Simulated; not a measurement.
## SbI3 monolayer in a perpendicular field

What dipole does a perpendicular field induce in the SbI3 monolayer, and does the gap follow? A positive field points along +c.

Method: plane-wave DFT, PBE-D3(BJ), built-in PAW (set soft_1); PAW set soft_1.

This is a report of a sequence of runs, with most program output left out.

## (1) Starting point

The cell holds 8 atoms: 6 I and 2 Sb. Its edges and angles: a = 6.907 Å, b = 6.907 Å, c = 37.249 Å, α = 90.0°, β = 90.0°, γ = 120.0°. Vacuum lies along c.

## (2) Relaxation

The starting cell is a guess, so the in-plane lattice and the atoms are relaxed first, with the slab cut off from its images along the normal.

Contents of input.yaml:

```yaml
crystal:
  lattice:
    - [6.90675, 0.0, 0.0]
    - [-3.453375, 5.9814209576, 0.0]
    - [0.0, 0.0, 37.2494780018]
  atoms:
    - { symbol: I, position: [0.64, 0.0, 0.4577245351] }
    - { symbol: I, position: [0.0, 0.64, 0.4577245351] }
    - { symbol: I, position: [0.36, 0.36, 0.4577245351] }
    - { symbol: Sb, position: [0.3333333333, 0.6666666667, 0.5] }
    - { symbol: Sb, position: [0.6666666667, 0.3333333333, 0.5] }
    - { symbol: I, position: [0.36, 0.0, 0.5422754649] }
    - { symbol: I, position: [0.0, 0.36, 0.5422754649] }
    - { symbol: I, position: [0.64, 0.64, 0.5422754649] }
  periodic: [true, true, false]
kpoints:
  mp_grid: { grid: [6, 6, 1] }
hamiltonian:
  xc: pbe
  dispersion: d3bj
  pseudopotentials: { kind: paw, paw: { folder: soft_1 } }
scf:
  occupations: { method: fermi_dirac, width: 0.05 }
  convergence: { dr2_threshold: 1.0e-09 }
relax:
  f_tol: 0.004
  max_steps: 90
  cell: {}
output:
  write_potential: true
  write_density: true
  volumetric_format: npy
```

Command:

```console
> dft run input.yaml --threads 4 --pin off --max-ram 6144MiB --backend cpu --events-out ev --progress --plain --runs-dir out
```

The job ended after 73 s (4 threads of Intel Xeon Platinum 8375C at 2.90GHz (Ice Lake), shared host; peak memory 3.4 GiB; 4.7 min of CPU time).

The steps of the relaxation:

| step | energy less that of the first step (eV) | largest force component (eV/Å) | volume (Å³) |
| --- | --- | --- | --- |
| 1 | 0.0000 | 3.0112 | 1538.86 |
| 2 | -3.2828 | 1.0586 | 1574.08 |
| 3 | -4.0700 | 0.3194 | 1655.26 |
| 4 | -4.2023 | 0.0454 | 1729.45 |
| 5 | -4.2130 | 0.0128 | 1758.52 |
| 6 | -4.2138 | 0.0013 | 1768.90 |
| 7* | -4.2171 | 0.0016 | 1768.90 |

Relaxation steps marked * repeat the geometry before them on a plane-wave basis chosen anew for their cell, so energy and pressure can jump there.

Forces are held to the 12 operations that the run works with; a distortion that breaks them can't arise in this run.

| cell as run | before | after | change |
| --- | --- | --- | --- |
| a (Å) | 6.907 | 7.405 | +7.2 % |
| b (Å) | 6.907 | 7.405 | +7.2 % |

The atoms that moved most (Å, along periodic axes as changes of fractional coordinates times the final cell, across vacuum about the mean position):

| atom | dx | dy | dz | length |
| --- | --- | --- | --- | --- |
| I3 | -0.083 | -0.143 | -0.215 | 0.271 |
| I1 | 0.165 | 0.000 | -0.215 | 0.271 |
| I2 | -0.083 | 0.143 | -0.215 | 0.271 |
| I6 | -0.165 | 0.000 | 0.215 | 0.271 |
| I7 | 0.083 | -0.143 | 0.215 | 0.271 |
| I8 | 0.083 | 0.143 | 0.215 | 0.271 |

This step gave:

* gap on the k-mesh: 2.202 eV

The lattice constant a goes from 6.907 to 7.405 Å.

## (3) Atoms held, field 0

A sawtooth potential applies the field, turning back in the middle of the vacuum. With the dipole correction the typed value is the field outside the slab. The induced dipole is small, so the SCF threshold is tight.

The cell differs from the one that the last finished run ended in (c 37.249 → 21.579 Å).

Contents of input.yaml:

```yaml
crystal:
  lattice:
    - [7.4050188338, 0.0, 0.0]
    - [-3.7025094169, 6.4129344255, 0.0]
    - [0.0, 0.0, 21.5785005479]
  atoms:
    - { symbol: I, position: [0.6623416678, 0.0, 0.417081807] }
    - { symbol: I, position: [0.0, 0.6623416678, 0.417081807] }
    - { symbol: I, position: [0.3376583322, 0.3376583322, 0.417081807] }
    - { symbol: Sb, position: [0.3333333333, 0.6666666667, 0.5] }
    - { symbol: Sb, position: [0.6666666667, 0.3333333333, 0.5] }
    - { symbol: I, position: [0.3376583322, 0.0, 0.582918193] }
    - { symbol: I, position: [0.0, 0.3376583322, 0.582918193] }
    - { symbol: I, position: [0.6623416678, 0.6623416678, 0.582918193] }
kpoints:
  mp_grid: { grid: [12, 12, 1] }
  band_path:
    path: [[0, 0, 0], [0.5, 0, 0], [0.33333333, 0.33333333, 0], [0, 0, 0]]
    npoints: 16
hamiltonian:
  xc: pbe
  dispersion: d3bj
  pseudopotentials: { kind: paw, paw: { folder: soft_1 } }
scf:
  occupations: { method: fermi_dirac, width: 0.02585 }
  convergence: { dr2_threshold: 1.0e-10 }
efield:
  axis: 3
  dipole_correction: true
  ramp_position: 0.97
  ramp_width: 0.06
  amplitude: 0
output:
  dos: { projected: true, e_range: [-6, 5] }
  write_potential: true
  write_density: true
  volumetric_format: npy
  elf: true
```

The job ended after 64 s (4 threads; peak memory 3.8 GiB).

This step gave:

```yaml
gap_on_the_k_mesh: 2.188 eV
dipole_along_the_normal: 1.98e-6 e·Å
gap_along_the_path: 2.188 eV
smallest_direct_gap_along_the_path: 2.330 eV
ionisation_energy_upper_face: 6.077 eV
electron_affinity_upper_face: 3.888 eV
gap_the_smaller_of_path_and_mesh: 2.188 eV
```

Running mean over a fixed 2.7 Å (it still follows the layers) of the planar mean; the ramp of the sawtooth is left out. The electron's electrostatic potential energy less the Fermi level by z:

z (Å), electron's electrostatic potential energy less the Fermi level (eV) and a bar from the least value:
```
      3.0       4.95 ##############################
      3.5       4.95 ##############################
      4.0       4.95 ##############################
      4.5       4.94 ##############################
      5.0       4.94 ##############################
      5.5       4.93 ##############################
      6.0       4.90 ##############################
      6.5       4.73 #############################
      7.0       3.96 ##########################
      7.5       2.35 #####################
      8.0       0.58 ##############
      8.5      -0.99 ########
      9.0      -2.15 ####
      9.5      -3.23 
     10.0      -3.31 
     10.5      -2.85 ##
     11.0      -2.82 ##
     11.5      -3.25 
     12.0      -3.32 
     12.5      -2.34 ####
     13.0      -1.17 ########
     13.5       0.31 #############
     14.0       2.07 ####################
     14.5       3.74 ##########################
     15.0       4.67 #############################
     15.5       4.88 ##############################
     16.0       4.93 ##############################
     16.5       4.94 ##############################
     17.0       4.94 ##############################
     17.5       4.95 ##############################
     18.0       4.95 ##############################
     18.5       4.95 ##############################
```

The density of states has structure finer than the step of the table below, so its rows give means over 0.2 eV, whole bins alone (the curve runs from -6 to 3.04 eV). Peaks (eV: height): -2.53: 45.6, -2.36: 44.8, -1.89: 30.6, -1.64: 33.4, -1.31: 31.8, 1.22: 35.7, 1.69: 37.6.

The density of states by energy, zero at the Fermi level of the run, which the smearing sets inside the gap; means over each step:

| energy (eV) | density of states (states/eV a cell) |
| --- | --- |
| -5.2 | 0 |
| -5.0 | 1.53 |
| -4.8 | 9.89 |
| -4.6 | 7.42 |
| -4.4 | 6.35 |
| -4.2 | 4.05 |
| -4.0 | 10.2 |
| -3.8 | 7.32 |
| -3.6 | 7.41 |
| -3.4 | 4.69 |
| -3.2 | 0.0880 |
| -3.0 | 5.66 |
| -2.8 | 6.28 |
| -2.6 | 12.5 |
| -2.4 | 20.2 |
| -2.2 | 14.2 |
| -2.0 | 16.1 |
| -1.8 | 12.5 |
| -1.6 | 12.9 |
| -1.4 | 12.8 |
| -1.2 | 8.92 |
| -1.0 | 0 |
| -0.8 | 0 |
| -0.6 | 0 |
| -0.4 | 0 |
| -0.2 | 0 |
| 0.0 | 0 |
| 0.2 | 0 |
| 0.4 | 0 |
| 0.6 | 0 |
| 0.8 | 0 |
| 1.0 | 0.105 |
| 1.2 | 10.2 |
| 1.4 | 8.85 |
| 1.6 | 9.34 |
| 1.8 | 12.6 |
| 2.0 | 14.5 |
| 2.2 | 4.17 |
| 2.4 | 0.988 |
| 2.6 | 0 |

Projected DOS per atom over height of the atomic layer and energy from the Fermi level. Layers: I3 Sb2 I3 from below.

Ten even steps from '0' (0.00 states/eV) to '9' (3.03 states/eV), each cell a mean:
```
000
000
292
282
171
000
000
000
000
000
414
606
808
808
303
111
232
242
252
121
000
000
```
Columns: height of the atomic layer (Å) from 9 to 12.6; rows upwards: energy from the Fermi level (eV) from -5.96 to 3.04.

The electronic bands at the labelled points (eV, zero at the Fermi level of the run, which the smearing sets inside the gap):

| point | band 63 | band 64 | band 65 | band 66 | band 67 | band 68 | band 69 | band 70 |
| --- | --- | --- | --- | --- | --- | --- | --- | --- |
| Γ | -1.58 | -1.58 | -1.46 | -1.42 | 1.06 | 1.30 | 1.30 | 1.99 |
| halfway | -1.74 | -1.66 | -1.31 | -1.13 | 1.22 | 1.37 | 1.57 | 1.92 |
| M | -1.91 | -1.64 | -1.44 | -1.17 | 1.22 | 1.54 | 1.81 | 1.83 |
| halfway | -1.72 | -1.63 | -1.45 | -1.31 | 1.31 | 1.48 | 1.72 | 1.74 |
| K | -1.61 | -1.61 | -1.46 | -1.46 | 1.38 | 1.38 | 1.69 | 1.71 |
| halfway | -1.84 | -1.57 | -1.30 | -1.17 | 1.21 | 1.41 | 1.68 | 1.90 |
| Γ | -1.58 | -1.58 | -1.46 | -1.42 | 1.06 | 1.30 | 1.30 | 1.99 |

Valence density in the ca plane at fractional y = 0.333, with atoms of I and Sb within 0.2 Å of it. It is the smooth field of the valence electrons, not physical close to the nuclei.

Values in units of 1e0 e/Å³, 11 rows by 16 columns, each cell a mean:
```
0.0 0.0 0.0 0.0 0.0 0.0 0.0 0.0 0.0 0.3 4.9 3.2 0.1 0.0 0.0 0.0
0.0 0.0 0.0 0.0 0.0 0.0 0.0 0.1 0.1 0.2 0.5 0.4 0.0 0.0 0.0 0.0
0.0 0.0 0.0 0.0 0.0 0.0 0.0 0.1 1.3 1.9 0.2 0.1 0.0 0.0 0.0 0.0
0.0 0.0 0.0 0.0 0.0 0.0 0.0 0.1 4.6 7.1 0.2 0.0 0.0 0.0 0.0 0.0
0.0 0.0 0.0 0.0 0.0 0.0 0.0 0.1 1.4 2.1 0.1 0.0 0.0 0.0 0.0 0.0
0.0 0.0 0.0 0.0 0.0 0.0 0.2 0.5 0.3 0.2 0.1 0.0 0.0 0.0 0.0 0.0
0.0 0.0 0.0 0.0 0.0 0.1 1.6 5.9 0.4 0.0 0.0 0.0 0.0 0.0 0.0 0.0
0.0 0.0 0.0 0.0 0.0 0.1 2.4 8.7 0.4 0.0 0.0 0.0 0.0 0.0 0.0 0.0
0.0 0.0 0.0 0.0 0.0 0.0 0.4 1.2 0.2 0.0 0.1 0.1 0.0 0.0 0.0 0.0
0.0 0.0 0.0 0.0 0.0 0.0 0.1 0.1 0.1 0.1 0.9 0.6 0.1 0.0 0.0 0.0
0.0 0.0 0.0 0.0 0.0 0.0 0.0 0.0 0.0 0.3 6.6 4.2 0.1 0.0 0.0 0.0
```
Columns run along c (16.0 Å, from fractional 0.09 to 0.83 of the cell), rows up along a (7.4 Å). Atoms in or near the plane, at fractional coordinates: I at (0.42, 0.34), Sb at (0.50, 0.67), I at (0.58, 0.00).

ELF in the ca plane at fractional y = 0.333, with atoms of I and Sb within 0.2 Å of it. It is the smooth field of the valence electrons, not physical close to the nuclei.

Ten even steps from '0' (0.00) to '9' (0.80), each cell a mean:
```
00000000000000000000000015874335898631000000
00000000000000000000000013786457998521000000
00000000000000000000001234578889986310000000
00000000000000000000113445556788753100000000
00000000000000000000124444454333210000000000
00000000000000000000135311354100000000000000
00000000000000000000145211244100000000000000
00000000000000000001135311353100000000000000
00000000000000012344445544542100000000000000
00000000000000246888876544431100000000000000
00000000000001479997788632110000000000000000
00000000000012589964457741000000000000000000
00000000000013689853437851000000000000000000
00000000000012589853437861000000000000000000
00000000000002479964458841001111000000000000
00000000000001368987789620135665421000000000
00000000000000135788887311379998864200000000
00000000000000002345542102798778986310000000
00000000000000000001100015885346898521000000
00000000000000000000000016873444898631000000
```
Columns run along c (16.0 Å, from fractional 0.09 to 0.83 of the cell), rows up along a (7.4 Å). Atoms in or near the plane, at fractional coordinates: I at (0.42, 0.34), Sb at (0.50, 0.67), I at (0.58, 0.00).

Electrostatic potential energy in the ca plane at fractional y = 0.333, with atoms of I and Sb within 0.2 Å of it. With pseudopotentials it is smooth inside the atoms' cores, unlike the true potential.

Values in eV, 11 rows by 16 columns, each cell a mean:
```
  4   4   4   4   4   4   3   3   2  -3 -29 -26   1   4   4   4
  4   4   4   4   4   4   3   2  -2  -4 -11  -7   3   4   4   4
  4   4   4   4   4   4   3   0 -23 -28  -2   2   3   4   4   4
  4   4   4   4   4   4   3  -1 -33 -38  -5   3   3   4   4   4
  4   4   4   4   4   3   3  -1 -23 -29  -2   3   3   4   4   4
  4   4   4   4   4   3  -3 -12  -4  -4   1   3   4   4   4   4
  4   4   4   4   4   2 -21 -28  -9   2   3   3   4   4   4   4
  4   4   4   4   4   2 -24 -21 -11   2   3   3   3   4   4   4
  4   4   4   4   4   3  -9 -22  -1   2   1   2   3   4   4   4
  4   4   4   4   4   3   2   1   2   1 -18 -13   2   3   4   4
  4   4   4   4   4   4   3   3   3  -3 -25 -26   1   3   4   4
```
Columns run along c (16.0 Å, from fractional 0.09 to 0.83 of the cell; values clipped at the 3rd and 97th percentile), rows up along a (7.4 Å). Atoms in or near the plane, at fractional coordinates: I at (0.42, 0.34), Sb at (0.50, 0.67), I at (0.58, 0.00).

The gap is 2.19 eV, with the valence edge 6.08 eV and the conduction edge 3.89 eV under the upper vacuum level. Spin-orbit coupling, left out in this run, matters for the bands of elements this heavy.

## (4) Single point, field 0.1 V/Å

input.yaml, as its differences from that of step 3:

```diff
@@ -29,7 +29,6 @@
   dipole_correction: true
-  ramp_position: 0.97
-  ramp_width: 0.06
-  amplitude: 0
+  ramp_position: 0.9305
+  ramp_width: 0.139
+  amplitude: 0.1
 output:
-  dos: { projected: true, e_range: [-6, 5] }
   write_potential: true
@@ -37,2 +36 @@
   volumetric_format: npy
-  elf: true
```

Wall time 64 s (4 threads); peak memory 3.2 GiB; 4.2 min of CPU time.

The dipole is 0.150 e·Å, and the gap 2.188 eV.

## (5) Atoms held, field -0.1 V/Å

input.yaml, as its differences from that of step 4:

```diff
@@ -31,3 +31,3 @@
   ramp_width: 0.139
-  amplitude: 0.1
+  amplitude: -0.1
 output:
```

It took 63 s on 4 threads; peak memory 3.3 GiB; 4.2 min of CPU time.

The dipole is -0.150 e·Å, and the gap 2.188 eV.

## (6) Response, atoms held

This step: plane-wave DFT, PBE-D3(BJ), built-in PAW (set soft_1); response to a field along the normal, atoms held; PAW set soft_1.

The dipoles give the slope, and the difference of two potentials shows where the field is screened.

This step gave:

```yaml
equivalent_conductor_thickness_p_eps_0ae: 5.727 Å
distance_between_the_outer_atoms: 3.579 Å
```

The dipole of the cell by applied field:

| applied field (V/Å) | dipole of the cell (e·Å) |
| --- | --- |
| -0.1000 | -0.150 |
| 0.0000 | 2.0e-6 |
| 0.1000 | 0.150 |

Local field over the applied field, running mean. From the potentials at -0.1 and 0.1 V/Å; running mean over 2.5 Å. Table of local field over applied field by z:

| z (Å) | local field over applied field |
| --- | --- |
| 4.5 | 0.999 |
| 5.0 | 0.995 |
| 5.5 | 0.986 |
| 6.0 | 0.961 |
| 6.5 | 0.900 |
| 7.0 | 0.785 |
| 7.5 | 0.627 |
| 8.0 | 0.451 |
| 8.5 | 0.283 |
| 9.0 | 0.152 |
| 9.5 | 0.0851 |
| 10.0 | 0.0648 |
| 10.5 | 0.0587 |
| 11.0 | 0.0584 |
| 11.5 | 0.0632 |
| 12.0 | 0.0803 |
| 12.5 | 0.137 |
| 13.0 | 0.259 |
| 13.5 | 0.424 |
| 14.0 | 0.600 |
| 14.5 | 0.762 |
| 15.0 | 0.886 |
| 15.5 | 0.954 |
| 16.0 | 0.983 |
| 16.5 | 0.994 |
| 17.0 | 0.998 |
| 17.5 | 0.999 |

Electrons, planar mean, per unit field. Induced electron density against z:

z (Å), induced electron density (e/Å³ per V/Å) and a bar from the least value:
```
      4.5    0.00001 ###############
      5.0    0.00002 ###############
      5.5    0.00006 ###############
      6.0    0.00019 ################
      6.5    0.00051 #################
      7.0    0.00130 #####################
      7.5    0.00267 ###########################
      8.0    0.00327 ##############################
      8.5    0.00167 ######################
      9.0    0.00090 ###################
      9.5    0.00020 ################
     10.0   -0.00042 #############
     10.5   -0.00053 ############
     11.0    0.00041 #################
     11.5    0.00052 #################
     12.0   -0.00015 ##############
     12.5   -0.00072 ###########
     13.0   -0.00154 #######
     13.5   -0.00312 
     14.0   -0.00289 #
     14.5   -0.00148 ########
     15.0   -0.00060 ############
     15.5   -0.00022 ##############
     16.0   -0.00007 ##############
     16.5   -0.00002 ###############
     17.0   -0.00001 ###############
     17.5    0.00000 ###############
```

The smaller of the gaps on the path and on the k-mesh, counted as 0 under 0.03 eV. The gap stays at 2.19 eV for applied field from -0.1 to 0.1 V/Å.

By hand: between -0.1 and 0.1 V/Å the dipole changes by 0.3006 e·Å, a slope of 1.503 e·Å²/V. A perfect conductor of thickness t has p = ε₀AEt, so t = 180.95 × 1.503 / 47.488 = 5.73 Å (e/ε₀ = 180.95 V·Å, A in Å²).

The induced dipole is that of a conductor 5.73 Å thick.

## (7) Outcome

```
gap without field                          : 2.19 eV
ionisation energy, upper face              : 6.08 eV
electron affinity, upper face              : 3.89 eV
equivalent conductor thickness, atoms held : 5.73 Å
```

What this shows: The induced dipole equals that of a perfect conductor 5.73 Å thick, while the outer atoms lie 3.58 Å apart; an out-of-plane ε follows only once a thickness t is chosen, by 1 − 1/ε = 5.73 Å / t. The gap stays within 0.01 eV of 2.19 eV over the fields run, up to 0.1 V/Å in size. Semilocal functionals give gaps that are too small, and excitons are not included. Spin-orbit coupling is left out, which matters for the bands of elements this heavy.

[Logs are printed without paths, hosts, clocks, repeated set-up lines and the standing remarks that a program may print on its own settings, such as how far it seeks lower states.]

[Hosts, paths, dates, database ids (printed as entryN), source tags and the programs' standing remarks are cut or masked in the printed files.]

[Maps of the electrostatic potential energy from the program leave out the sawtooth potential of an applied field or a dipole correction, so their vacuum need not be flat; planar profiles and work functions include it.]

[The density of states shown here was stored with 400 of the rows of the run's finer table, so its peaks can read low, often by over a quarter, or be missed, and its means over a window can be off by a tenth or more.]
